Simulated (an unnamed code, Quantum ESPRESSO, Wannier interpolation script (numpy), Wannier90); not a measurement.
# free-standing square Pd monolayer, spacing 2.603 A: intrinsic Hall effects, part 3 of 3

Wanted: a Wannier model of free-standing square Pd monolayer, spacing 2.603 A with spin–orbit coupling, checked against the run, and its Hall response.

Quantum ESPRESSO and Wannier90; PBE, plane waves, spinors with spin–orbit coupling; Wannier interpolation.

So far. Step 2 (SCF on spinors): The run ends ferromagnetic, in the typed pattern.

In doubt: a PseudoDojo file used here is known to give poor structures and forces, which bears on pressures, cells, forces and phonons.

## (9) Interpolation on dense meshes

Level of this step: Wannier interpolation of PBE plane-wave DFT on spinors with spin-orbit coupling, PseudoDojo norm-conserving fully relativistic potentials; rigid bands, intrinsic parts; majority spin along the axis (Wannier interpolation script (numpy)).

Now the model is summed over the zone. Several meshes show the convergence; the finer ones use the symmetry of the state to skip equivalent points.

A script takes Wannier90's subspace and gauge as they are, with no iterations of its own, and reads the exact spin matrices. Pairs of states closer than 0.02 eV are damped in the spin and orbital sums (the key broadening serves the optics alone). Meshes are rounded to multiples of the Wannier mesh, and the results are averaged over the point group, which imposes its zeros and equalities. The cell holds 14.0 Å along the normal, vacuum included. Logs give S/cm of that cell; tables and results give the sheet's conductance, and components with a current or field along the normal have no meaning. The axis is that of the majority spin, which the programs print as a positive magnetization.

Input file berry.in:

```
seed = w
model = wannier90
reduce_mesh = true
fermi_energy = -1.79113
temperature = 300
threads = 2
electrons = 10
moments = -0.000 -0.000 0.327
meshes = 65 65 1  135 135 1  200 200 1
outer_window = -6.33 27.65
frozen_window = -6.33 1.21
broadening = 0.1
plane = -0.5 -0.5 -0.0  1 0 0  0 1 0
plane_points = 61
node_window = 0.2
node_mesh = 14
```

Run with:

```bash
$ python berry.py berry.in
```

The log of the run:

```text
Wannier interpolation of Berry-phase quantities

 bands 81, functions 18, k-points 25 (5 5 1), neighbours 6
 states in the outer window: 58 to 80; frozen: 10 to 14
 subspace: Omega_I = 16.6017 A^2 [...]; least singular value of the projections 1.47e-01; [...]; share on the trial orbitals 0.9858
 total spread 26.5699 A^2
   n      centre (A)                     spread (A^2)
   1    0.0000    0.0000    7.0000     2.1044
   2    0.0000    0.0000    7.0000     2.1149
   3    0.0000    0.0000    7.0000     2.4297
   4    0.0000    0.0000    7.0000     2.4394
   5    0.0000    0.0000    7.0000     2.5233
   6    0.0000    0.0000    7.0000     2.5372
[...]
sums are averaged over 16 operations of the point group (8 with time reversal)
 Fermi level of the model for 10 electrons at 300 K: -1.7900 eV (+1 meV from the typed one)
 model ready after 1 s

 anomalous Hall conductivity at the Fermi level (S/cm)
   mesh            T = 0: yz          zx          xy    |  T: yz          zx          xy       seconds   points summed
   65   65    1          0.0         0.0       129.1  |         0.0         0.0       121.8       1.1      4225
  135  135    1          0.0         0.0       128.7  |         0.0         0.0       121.8       0.7      2625
  200  200    1          0.0         0.0       119.3  |         0.0         0.0       121.4       1.4      5775
 mesh 65 65 1: spin Hall z:xy x:yz y:zx     -52.8      -1.4       7.7; orbital    -157.0    -217.2    -721.8; Nernst   0.000   0.000  -0.341
 mesh 135 135 1: spin Hall z:xy x:yz y:zx     -52.8      -1.4       7.7; orbital    -157.1    -217.2    -721.9; Nernst   0.000   0.000  -0.339
 mesh 200 200 1: spin Hall z:xy x:yz y:zx     -52.9      -1.4       7.7; orbital    -157.2    -217.2    -722.1; Nernst   0.000   0.000  -0.335
 largest part removed by the averaging on the shifted mesh 65 65 1 (noise of model and mesh): ahc 0, shc 0, ohc 2

 at the Fermi level, T = 300 K: states below 10.000, density of states 2.136 /eV a cell
 anomalous Nernst conductivity yz zx xy (A/(m K)):     0.000     0.000    -0.335
 plasma energies xx yy zz (eV):    3.430    3.430    0.000
 spin moment of the model (muB):    0.000    0.000    0.343
 orbital moment about the atoms (muB):   0.0000   0.0000   0.0578
 spin Hall conductivity ((hbar/e) S/cm); rows current, columns field
   x         0.0        0.0        0.0
             0.0        0.0       -1.4
             0.0       -7.7        0.0
   y         0.0        0.0        1.4
             0.0        0.0        0.0
             7.7        0.0        0.0
   z         0.0      -52.9        0.0
            52.9        0.0        0.0
             0.0        0.0        0.0
 orbital (atom-centred) Hall conductivity ((hbar/e) S/cm); rows current, columns field
   x         0.0        0.0        0.0
             0.0        0.0     -217.2
             0.0      722.1        0.0
   y         0.0        0.0      217.2
             0.0        0.0        0.0
          -722.1        0.0        0.0
   z         0.0     -157.2        0.0
           157.2        0.0        0.0
             0.0        0.0        0.0
[...]
curvature map on 61 x 61 points: largest |Omega| x y z (A^2)        0.0        0.0       35.1

 touching points of neighbouring bands within 0.2 eV: 10 found (0 s; the search isn't exhaustive)
    k (fractional)              lower band  E-EF (eV)  Chern number
   0.0808  -0.1926   0.0000       11      -0.093 line or unresolved
  -0.1926   0.0808   0.0000       11      -0.093 line or unresolved
   0.0135   0.1660   0.0000       11       0.081 line or unresolved
   0.1660   0.0135   0.0000       11       0.081 line or unresolved
   0.0930   0.2889   0.0000       11      -0.064 line or unresolved
   0.2889   0.0930   0.0000       11      -0.064 line or unresolved
  -0.0654  -0.1827   0.0000       11      -0.037 line or unresolved
  -0.1827  -0.0654   0.0000       11      -0.037 line or unresolved
  -0.1734   0.0443   0.0000       11       0.027 line or unresolved
   0.0444  -0.1734   0.0000       11       0.027 line or unresolved

 done after 5 s
```

Wall time 5.1 s (2 threads of Arm Neoverse V2, shared host); peak memory 0.13 GiB; 8.6 s of CPU time.

The model follows the run's bands within 1.5 eV of the Fermi energy to 20 meV r.m.s. and 171 meV at worst, inside the 50 and 400 meV that were set as limits.

On the meshes from coarse to fine the Hall conductance at 300 K reads 0.440, 0.440 and 0.439 e²/h. The last step changes it by under 1 %, so at the Fermi energy the sum has settled for this model.

On the meshes from coarse to fine the spin Hall component z:xy at 300 K reads -0.191, -0.191 and -0.191 (hbar/e) e²/h. The last step changes it by under 1 %, so at the Fermi energy the sum has settled for this model.

T = 300 K, mesh [200, 200, 1]. Anomalous Hall conductivity, xy against shift of the Fermi energy, zero at the neutral filling:

| shift of the Fermi energy (eV) | anomalous Hall conductivity, xy (e²/h) |
| --- | --- |
| -1.50 | 0.124 |
| -1.35 | -0.45 |
| -1.20 | -0.896 |
| -1.05 | -0.494 |
| -0.95 | 0.544 |
| -0.80 | 0.123 |
| -0.65 | 0.306 |
| -0.50 | 0.491 |
| -0.35 | -0.562 |
| -0.20 | -0.477 |
| -0.05 | 0.354 |
| 0.00 | 0.439 |
| 0.05 | 0.51 |
| 0.20 | 0.39 |
| 0.35 | 0.056 |
| 0.50 | 0.021 |
| 0.65 | 0.013 |
| 0.80 | 0.01 |
| 0.95 | 0.008 |
| 1.05 | 0.008 |
| 1.20 | 0.007 |
| 1.35 | 0.006 |
| 1.50 | 0.007 |

Bands and moments of 0 K. Table of anomalous Nernst conductivity, xy by T:

| T (K) | anomalous Nernst conductivity, xy (nA/K) |
| --- | --- |
| 50 | -0.123 |
| 100 | -0.216 |
| 150 | -0.294 |
| 200 | -0.354 |
| 300 | -0.469 |
| 400 | -0.627 |
| 500 | -0.808 |

T = 300 K, mesh [200, 200, 1]. Spin Hall conductivity, z:xy against shift of the Fermi energy, zero at the neutral filling:

| shift of the Fermi energy (eV) | spin Hall conductivity, z:xy ((hbar/e) e²/h) |
| --- | --- |
| -1.50 | 0.258 |
| -1.40 | 0.513 |
| -1.30 | 0.748 |
| -1.20 | 1.08 |
| -1.10 | 1.74 |
| -1.00 | 1.98 |
| -0.90 | 1.72 |
| -0.80 | 1.85 |
| -0.65 | 0.745 |
| -0.55 | 0.753 |
| -0.45 | 0.455 |
| -0.35 | -0.02 |
| -0.25 | -0.452 |
| -0.15 | -0.414 |
| -0.05 | -0.225 |
| 0.00 | -0.191 |
| 0.05 | -0.191 |
| 0.15 | -0.253 |
| 0.25 | -0.108 |
| 0.35 | -0.002 |
| 0.45 | 0.03 |
| 0.55 | 0.042 |
| 0.65 | 0.047 |
| 0.80 | 0.052 |
| 0.90 | 0.053 |
| 1.00 | 0.053 |
| 1.10 | 0.054 |
| 1.20 | 0.054 |
| 1.30 | 0.054 |
| 1.40 | 0.053 |
| 1.50 | 0.052 |

Sign(Ω) log10(1 + |Ω|/Å²), Ω along z of the filled states over k along [1.0, 0.0, 0.0] and k along [0.0, 1.0, 0.0].

Values, 12 rows by 16 columns, each cell a mean:
```
 0.00  0.00  0.03  0.08  0.00  0.00 -0.01  0.00  0.00 -0.01  0.00  0.00  0.08  0.03  0.00  0.00
-0.01  0.04  0.17  0.00  0.00 -0.01 -0.04  0.17  0.17 -0.04 -0.01  0.00  0.00  0.17  0.04 -0.01
 0.08  0.06 -0.01 -0.01 -0.02 -0.07 -0.30 -0.32 -0.32 -0.30 -0.07 -0.02 -0.01 -0.01  0.06  0.08
 0.00  0.00 -0.01 -0.03 -0.04  0.00  0.00 -0.16 -0.16  0.00  0.00 -0.04 -0.03 -0.01  0.00  0.00
 0.00 -0.01 -0.10 -0.12  0.00  0.03  0.01 -0.71 -0.71  0.01  0.03  0.00 -0.12 -0.10 -0.01  0.00
 0.00  0.01 -0.08 -0.27 -0.15 -0.24 -0.80 -0.76 -0.76 -0.80 -0.24 -0.15 -0.27 -0.08  0.01  0.00
 0.00  0.01 -0.08 -0.27 -0.15 -0.24 -0.80 -0.76 -0.76 -0.80 -0.24 -0.15 -0.27 -0.08  0.01  0.00
 0.00 -0.01 -0.10 -0.12  0.00  0.03  0.01 -0.71 -0.71  0.01  0.03  0.00 -0.12 -0.10 -0.01  0.00
 0.00  0.00 -0.01 -0.03 -0.04  0.00  0.00 -0.16 -0.16  0.00  0.00 -0.04 -0.03 -0.01  0.00  0.00
 0.08  0.06 -0.01 -0.01 -0.02 -0.07 -0.30 -0.32 -0.32 -0.30 -0.07 -0.02 -0.01 -0.01  0.06  0.08
-0.01  0.04  0.17  0.00  0.00 -0.01 -0.04  0.17  0.17 -0.04 -0.01  0.00  0.00  0.17  0.04 -0.01
 0.00  0.00  0.03  0.08  0.00  0.00 -0.01  0.00  0.00 -0.01  0.00  0.00  0.08  0.03  0.00  0.00
```
Columns: k along [1.0, 0.0, 0.0] from -0.5 to 0.5; rows upwards: k along [0.0, 1.0, 0.0] from -0.5 to 0.5.

## (10) Spin Hall conductivity by postw90

postw90 gives one component by its own formula, as a check of size and sign.

Input file w.win:

```
(the same file with)
berry = true
berry_task = shc
shc_method = qiao
berry_kmesh = 60 60 1
shc_alpha = 1
shc_beta = 2
shc_gamma = 3
kubo_adpt_smr = false
kubo_smr_fixed_en_width = 0.05
fermi_energy_min = -2.7911
fermi_energy_max = -0.7911
fermi_energy_step = 0.1
```

Run with:

```bash
$ OMP_NUM_THREADS=1 mpirun -n 2 postw90.x w > shc.out
```

The log of the run:

```text
[excerpt: banners, tables of k-points and intermediate centres left out]
                                    SYSTEM
                                    ------
                              Lattice Vectors (Ang)
                    a_1     2.603000   0.000000   0.000000
                    a_2     0.000000   2.603000   0.000000
                    a_3     0.000000   0.000000  14.000000
                   Unit Cell Volume:      94.85853  (Ang^3)
                        Reciprocal-Space Vectors (Ang^-1)
                    b_1     2.413825   0.000000   0.000000
                    b_2     0.000000   2.413825   0.000000
                    b_3     0.000000   0.000000   0.448799
 *----------------------------------------------------------------------------*
 |   Site       Fractional Coordinate          Cartesian Coordinate (Ang)     |
 +----------------------------------------------------------------------------+
 | pd   1   0.00000   0.00000   0.50000   |    0.00000   0.00000   7.00000    |
 *----------------------------------------------------------------------------*
 *-------------------------------- POSTW90 -----------------------------------*
 |  Number of Wannier Functions               :                18             |
 |  Number of electrons per state             :                 1             |
 |  Scissor shift applied to conduction bands :             0.000             |
 |  Number of valence bands                   :       not defined             |
 |  Fermi energy     :      21 steps from   -2.791 to   -0.791 eV             |
 |  Output verbosity (1=low, 5=high)          :                 1             |
 |  Timing Level (1=low, 5=high)              :                 1             |
 |  Optimisation (0=memory, 3=speed)          :                 3             |
[... cut ...]
 | Completeness relation is fully satisfied [Eq. (B1), PRB 56, 12847 (1997)]  |
 +----------------------------------------------------------------------------+
 |                  b_k Vectors (Ang^-1) and Weights (Ang^2)                  |
 |                  ----------------------------------------                  |
 |            No.         b_k(x)      b_k(y)      b_k(z)        w_b           |
 |            ---        --------------------------------     --------        |
 +----------------------------------------------------------------------------+
 |                           b_k Directions (Ang^-1)                          |
 |                           -----------------------                          |
 |            No.           x           y           z                         |
 |            ---        --------------------------------                     |
 +----------------------------------------------------------------------------+
 Reading restart information from file w.chk :
 written on   at 20:48:03 ... done
 Reading overlaps from w.mmn in get_AA_R
 Computed and read Wannier centres different. This can happen for guiding_centres=T
 Reading spin matrices from w.spn in get_SS_R : Created
 Reading spin matrices from w.spn in get_SHC_R : Created
 Reading overlaps from w.mmn in get_SHC_R
 Properties calculated in module  b e r r y
   * Spin Hall Conductivity
     Qiao's SHC (Phys.Rev.B 98.214402)
     Fermi energy scan
 Calculation started
 Interpolation grid: 60 60 1
 Using fixed smearing
       fixed smearing width    0.050 eV
 Output data files related to Spin Hall conductivity:
   * w-shc-fermiscan.dat
 All done: postw90 exiting
```

T = 0 K, mesh [60, 60, 1]. The spin Hall conductivity, z:xy by shift of the Fermi energy, zero at the Fermi energy typed for the model:

| shift of the Fermi energy (eV) | spin Hall conductivity, z:xy ((hbar/e) e²/h) |
| --- | --- |
| -1.000 | 2.15 |
| -0.900 | 1.53 |
| -0.800 | 1.84 |
| -0.700 | 0.994 |
| -0.600 | 0.86 |
| -0.500 | 0.914 |
| -0.400 | 0.232 |
| -0.300 | -0.303 |
| -0.200 | -0.477 |
| -0.100 | -0.192 |
| 0.000 | -0.15 |
| 0.100 | -0.111 |
| 0.200 | -0.346 |
| 0.300 | -0.023 |
| 0.400 | 0.001 |
| 0.500 | 0.006 |
| 0.600 | 0.02 |
| 0.700 | 0.022 |
| 0.800 | 0.022 |
| 0.900 | 0.022 |
| 1.000 | 0.022 |

The scan is centred on the Fermi energy typed for the model. At zero temperature and on this coarse mesh it is a rough check: at zero shift it gives -0.150 against -0.191 from the script's dense sum.

## (11) Size in conductance quanta

The log gives 121.4 S/cm for a cell 14.00 Å high. A sheet's conductance is that value times the height: 121.4 S/cm × 14.00×10⁻⁸ cm = 1.700×10⁻⁵ S. One quantum is e²/h = 3.874×10⁻⁵ S, so the sheet carries 0.439 e²/h, whatever the vacuum.

## (12) Summary of results

| Property | Result |
| --- | --- |
| state | ferromagnetic |
| anomalous Hall conductivity at 300 K, σ_xy | 0.439 e²/h |
| anomalous Nernst conductivity at 300 K, α_xy | -0.469 nA/K |
| spin Hall conductivity z:xy (spin:current,field) at 300 K | -0.191 (hbar/e) e²/h |
| Wannier functions | 18, miss along the path 20 meV r.m.s. near the Fermi energy |

In words: At 300 K the intrinsic Hall conductivity of the sheet is 0.439 e²/h. The spin Hall conductivity z:xy is -0.191 (hbar/e) e²/h. A shift of the Fermi energy by ±0.1 eV moves the largest component between 0.235 and 0.544 e²/h, so doping, disorder or another functional can change it much. The curvature on the map reaches about 35 Å². In the results only the spin Hall component with the spin along the moments is given; where spin–orbit splittings are small, it also hangs on the damping of close pairs (0.02 eV here). Only the intrinsic part is computed; wherever there are carriers, scattering adds side-jump and skew parts of either sign. The typed magnetic state was kept; it was not shown to be the lowest, and a real sample may order otherwise. The atoms were not relaxed.

[Logs and program files are shortened in this print: banners, set-up blocks, solver, clock and traceback lines can be left out without a mark of their own.]

[Logs are printed without paths, hosts, clocks, repeated set-up lines and the standing remarks that a program may print on its own settings, such as how far it seeks lower states.]

[Hosts, paths, dates, database ids (printed as entryN), source tags and the programs' standing remarks are cut or masked in the printed files.]

[Where a cell is said to come from a database of computed structures, the database is the Materials Project.]

[Lattice constants of own cells that a recipe calls measured were typed without a cited source.]

[This study's Quantum ESPRESSO runs used version 7.5.]
